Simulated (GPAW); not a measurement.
# Non-linear current and differential conductance at 1 V of alkanediamine-6 between two gold chains

## Problem

An alkane chain of six carbon atoms, with an amine group at each end, joins two monatomic gold chains. Its zero-bias conductance is often used to predict the current at a working bias. This is safe if the transmission T(E) is nearly constant over the energies that carry current. Here the bias is 1 V, split evenly between the leads.

The transmission was computed with the PBE functional at zero bias, for a junction built from typical bond lengths and not relaxed. Energies are counted from the Fermi level. Transport is coherent and elastic, and T(E) is held rigid when the bias is applied.

| quantity | symbol | value | unit | origin |
| --- | --- | --- | --- | --- |
| transmission per spin at −0.500 eV from the Fermi level | T_0 | 1.057×10⁻⁴ | – | computed [1] |
| transmission per spin at −0.250 eV from the Fermi level | T_1 | 9.733×10⁻⁵ | – | computed [1] |
| transmission per spin at +0.000 eV from the Fermi level | T_2 | 9.533×10⁻⁵ | – | computed [1] |
| transmission per spin at +0.250 eV from the Fermi level | T_3 | 6.762×10⁻⁵ | – | computed [1] |
| transmission per spin at +0.500 eV from the Fermi level | T_4 | 4.886×10⁻⁵ | – | computed [1] |
| spacing of these energies | δ | 0.2500 | eV | computed [1] |
| bias, split evenly | V | 1 | V | chosen condition |
| temperature | Θ | 200 | K | set in the calculation |
| band edges of the lead in the range that matters, with its channels per spin below and above | edges | −0.17 eV: 3 to 1; −0.32 eV: 4 to 3 | – | computed [1] |
| level of the transmission function | level | PBE, dzp atomic-orbital basis | – | computed [1] |

[1] Computed: GPAW 26.7.0, PAW setups; Landauer transmission from Green's functions with principal layers (ASE), zero bias.

Constants: G_0 = 7.7481×10⁻⁵ S; k_B = 8.6173×10⁻⁵ eV/K.

1. Derive the current as a series in the bias, using the derivatives of T(E) at the Fermi level.
2. Obtain the second and fourth derivatives from the five transmissions, and the current to third and fifth order.
3. Find the differential conductance at 1 V relative to that at zero bias.
4. Decide, with the band edges of the leads in view, what the series is worth for this junction.

## Solution

### The window and its moments

The starting point is the Landauer formula, with T per spin:

I = (2e/h) ∫ T(E) w(E) dE, w(E) = f(E − a) − f(E + a), a = eV/2

Here f(x) = 1/(1 + exp(x/k_BΘ)). Since f(−x) = 1 − f(x), w(−E) = w(E). The window is even, so the odd part of T(E) carries no net current.

Let p = −df/dx, an even function with unit area. Integration by parts gives the moments of the window:

∫ Eⁿ w dE = ⟨(x + a)ⁿ⁺¹ − (x − a)ⁿ⁺¹⟩/(n + 1)

The brackets denote the average over p(x). With u = x/k_BΘ, expanding p in powers of e⁻ᵘ gives

⟨x²⟩ = (k_BΘ)² · 2 Σₙ (−1)ⁿ⁺¹ n ∫₀^∞ u² e⁻ⁿᵘ du = 4(k_BΘ)² Σₙ (−1)ⁿ⁺¹/n² = (π²/3)(k_BΘ)²

The moments needed are therefore

∫ w dE = 2a = eV

∫ E² w dE = 2a³/3 + 2a⟨x²⟩ = (eV)³/12 + (π²/3)(k_BΘ)² eV

∫ E⁴ w dE ≈ 2a⁵/5 = (eV)⁵/80

The last line drops the thermal terms, which are about 4 % of that moment here. Inserting the Taylor series of T(E), with T₂ the value at the Fermi level and G₀ = 2e²/h, gives

I = G₀V {T₂ + T″[(eV)²/24 + (π²/6)(k_BΘ)²] + T⁗(eV)⁴/1920 + …}

### Derivatives from five energies

With spacing δ, the Taylor series gives, to fourth order,

T₁ + T₃ = 2T₂ + T″δ² + T⁗δ⁴/12

T₀ + T₄ = 2T₂ + 4T″δ² + 4T⁗δ⁴/3

Eliminating one derivative at a time:

T″ = [16(T₁ + T₃) − (T₀ + T₄) − 30T₂]/(12δ²)

= [16 × (9.733 + 6.762) − (10.57 + 4.886) − 30 × 9.533] × 10⁻⁵/(12 × 0.2500²)

= −5.00×10⁻⁴ eV⁻²

T⁗ = [(T₀ + T₄) − 4(T₁ + T₃) + 6T₂]/δ⁴

= [(10.57 + 4.886) − 4 × (9.733 + 6.762) + 6 × 9.533] × 10⁻⁵/0.2500⁴

= 0.0171 eV⁻⁴

### Current at 1 V

The linear term, with 10⁶ µA per A, is

I₁ = G₀T₂V = 7.7481×10⁻⁵ × 9.533×10⁻⁵ × 1 × 10⁶ = 0.007386 µA

The thermal energy is k_BΘ = 8.6173×10⁻⁵ × 200 = 0.01723 eV, so (π²/6)(k_BΘ)² = 4.886×10⁻⁴ eV². This is about one per cent of (eV)²/24; the bias, not the temperature, sets the width of the window. Relative to the linear term, the next two terms are

q₃ = −5.00×10⁻⁴ × (1/24 + 4.886×10⁻⁴)/(9.533×10⁻⁵) = −0.221

q₅ = 0.0171 × 1⁴/(1920 × 9.533×10⁻⁵) = 0.093

The current follows as

I₃ = 0.007386 × (1 − 0.221) = 0.005754 µA

I₅ = 0.007386 × (1 − 0.221 + 0.093) = 0.006441 µA

### Differential conductance

At low temperature the window is a box from −eV/2 to +eV/2, and a change of bias moves only its two edges:

dI/dV = G₀[T(eV/2) + T(−eV/2)]/2

Expanding both transmissions and dividing by G = G₀T₂ gives

(dI/dV)/G = 1 + T″(eV)²/(8T₂) + T⁗(eV)⁴/(384T₂)

= 1 − 0.6556 + 0.4671 = 0.812

The two corrections are large and partly cancel, yet the result is sound within the rigid picture. The even polynomial has three coefficients, fixed by T₂, T₁ + T₃ and T₀ + T₄, and the window edges at ±0.5 eV are the outermost data points. The series therefore only returns (T₀ + T₄)/(2T₂), which is 0.81 directly from the data. No convergence of the Taylor series is needed.

| step | symbol | value | unit |
| --- | --- | --- | --- |
| second derivative, five points | T'' | −5.00×10⁻⁴ | 1/eV² |
| fourth derivative | T'''' | 0.0171 | 1/eV⁴ |
| linear term | I_1 | 0.007386 | µA |
| relative size of the cubic term | q_3 | −0.221 | – |
| relative size of the fifth-order term | q_5 | 0.093 | – |
| current to third order | I_3 | 0.005754 | µA |
| current to fifth order | I_5 | 0.006441 | µA |
| differential over linear conductance at this bias, to fourth order and at low temperature | (dI/dV)/G | 0.812 | – |

### Comparison with the full integral

The reference integrates the whole zero-bias T(E), computed at the same level, over the same window. It tests the expansion, not the response of the junction to the bias.

| quantity | this estimate | held against | unit | estimate less reference |
| --- | --- | --- | --- | --- |
| current, linear term | 0.007386 | 0.006957 (a) | µA | +4.3×10⁻⁴ (+6.2 %) |
| current, third order | 0.005754 | 0.006957 (a) | µA | −0.00120 (−17.3 %) |
| current, fifth order | 0.006441 | 0.006957 (a) | µA | −5.2×10⁻⁴ (−7.4 %) |

(a) Full calculation, as in [1].

The reference current is 0.942 of the linear term, so the non-linearity is a reduction of about 6 %. The cubic term alone makes it 22 %, and the fifth-order sum about 13 %. The linear estimate comes closest only because the true correction is small.

### Band edges inside the window

The number of lead channels changes at −0.17 eV and again at −0.32 eV. T(E) is not smooth at such edges, so a Taylor series about the Fermi level cannot be relied on beyond 0.17 eV, or a bias of about 0.34 V. The five-point formula already reaches past this limit, and its T″ is not the local curvature.

The data show this directly. From 0 to +0.25 eV the transmission falls by 2.771×10⁻⁵, and from +0.25 to +0.50 eV by only 1.876×10⁻⁵. On the side free of edges the curve is thus convex, as expected of a resonance tail. Towards negative energies, the full calculation shows T(E) rising to about 1.3×10⁻⁴ just above the first edge and dropping to about 1.0×10⁻⁴ below it. The point at −0.25 eV lies after this drop, and this makes the five-point T″ negative.

The fifth-order current is, apart from small thermal terms, the integral of the polynomial through the five points. Its shortfall shows that T(E) between those points lies higher on average, by an area of roughly 7×10⁻⁶ eV. In the full calculation this area comes mostly from the maxima at the two band edges, which the five energies miss.

### Answer and next calculation

At 1 V the rigid-transmission current is about 6 % below the linear one, and the differential conductance is 0.81 of its zero-bias value, or about 6 nS. The curvature formula gives the right sign but overstates the effect, and its T″ reflects the band edge rather than the curvature at the Fermi level. For this junction the current at 1 V should therefore be taken from the full integral, not from the series. The even split matters: T₀ is more than twice T₄, so an uneven split would bring in the slope of T(E) and make the junction rectify.

The next calculation should replace the chains by bulk gold electrodes, which lack these narrow-band edges near the Fermi level. If the convex tail then continues to negative energies, the correction changes sign: the current becomes superlinear and the conductance ratio rises above one. A later correction of the molecular levels, which PBE places too close to the Fermi level, would lower both the current and the differential conductance.

Measured cost: 1.7 min on 1 thread of AMD EPYC 7B13 (Zen 3), shared host (GPAW, transmission, PBE, LCAO, H8Au5C3N, 34 atoms, k-mesh 1×1×2, basis dzp, transverse mesh 1×1).
